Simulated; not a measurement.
Entries from a set of simulations; values are calculated unless marked as measured.

```json
{"subject": "NaMnBr3, from a guessed structure to a relaxed one", "lattice_ang": [[5.2217, -0.0, 0.0], [-0.0, 5.2217, 0.0], [0.0, 0.0, 5.2217]], "atoms": [["Br", 1.0, 0.5, 0.5], ["Br", 0.5, 0.5, 0.0], ["Br", 0.5, 0.0, 0.5], ["Mn", 0.5, 0.5, 0.5], ["Na", 0.0, 1.0, 1.0]], "method": "DFT, PBEsol, plane-wave PAW, default files, scalar-relativistic, ferromagnetic start, cell and ions relaxed at zero pressure (and 1 further level or step)", "program": "unnamed code", "settings_of_one_run": "cutoff 420 eV, 5×5×5 k-mesh, Fermi-Dirac occupations, smearing width 0.05 eV, collinear spin, starting moments 0 0 0 4 0 μB", "cost": "2 runs, 17 s in all on 4 threads of Arm Neoverse V2, shared host (the runs of this entry)", "notes": "The run is spin-polarised, with a total moment of 5.00 μB a cell (absolute 5.00).", "results": {"space_group_relaxed": "Pm-3m", "conventional_cell": "a = 5.222, b = 5.222, c = 5.222 Å; α = 90.0°, β = 90.0°, γ = 90.0°", "volume_per_atom": "28.47 Å³ (guess 25.64)", "total_moment": "5.00 μB in the cell of 5 atoms"}}
```

[Logs are printed without paths, hosts, clocks, repeated set-up lines and the standing remarks that a program may print on its own settings, such as how far it seeks lower states.]

[Hosts, paths, dates, database ids (printed as entryN), source tags and the programs' standing remarks are cut or masked in the printed files.]
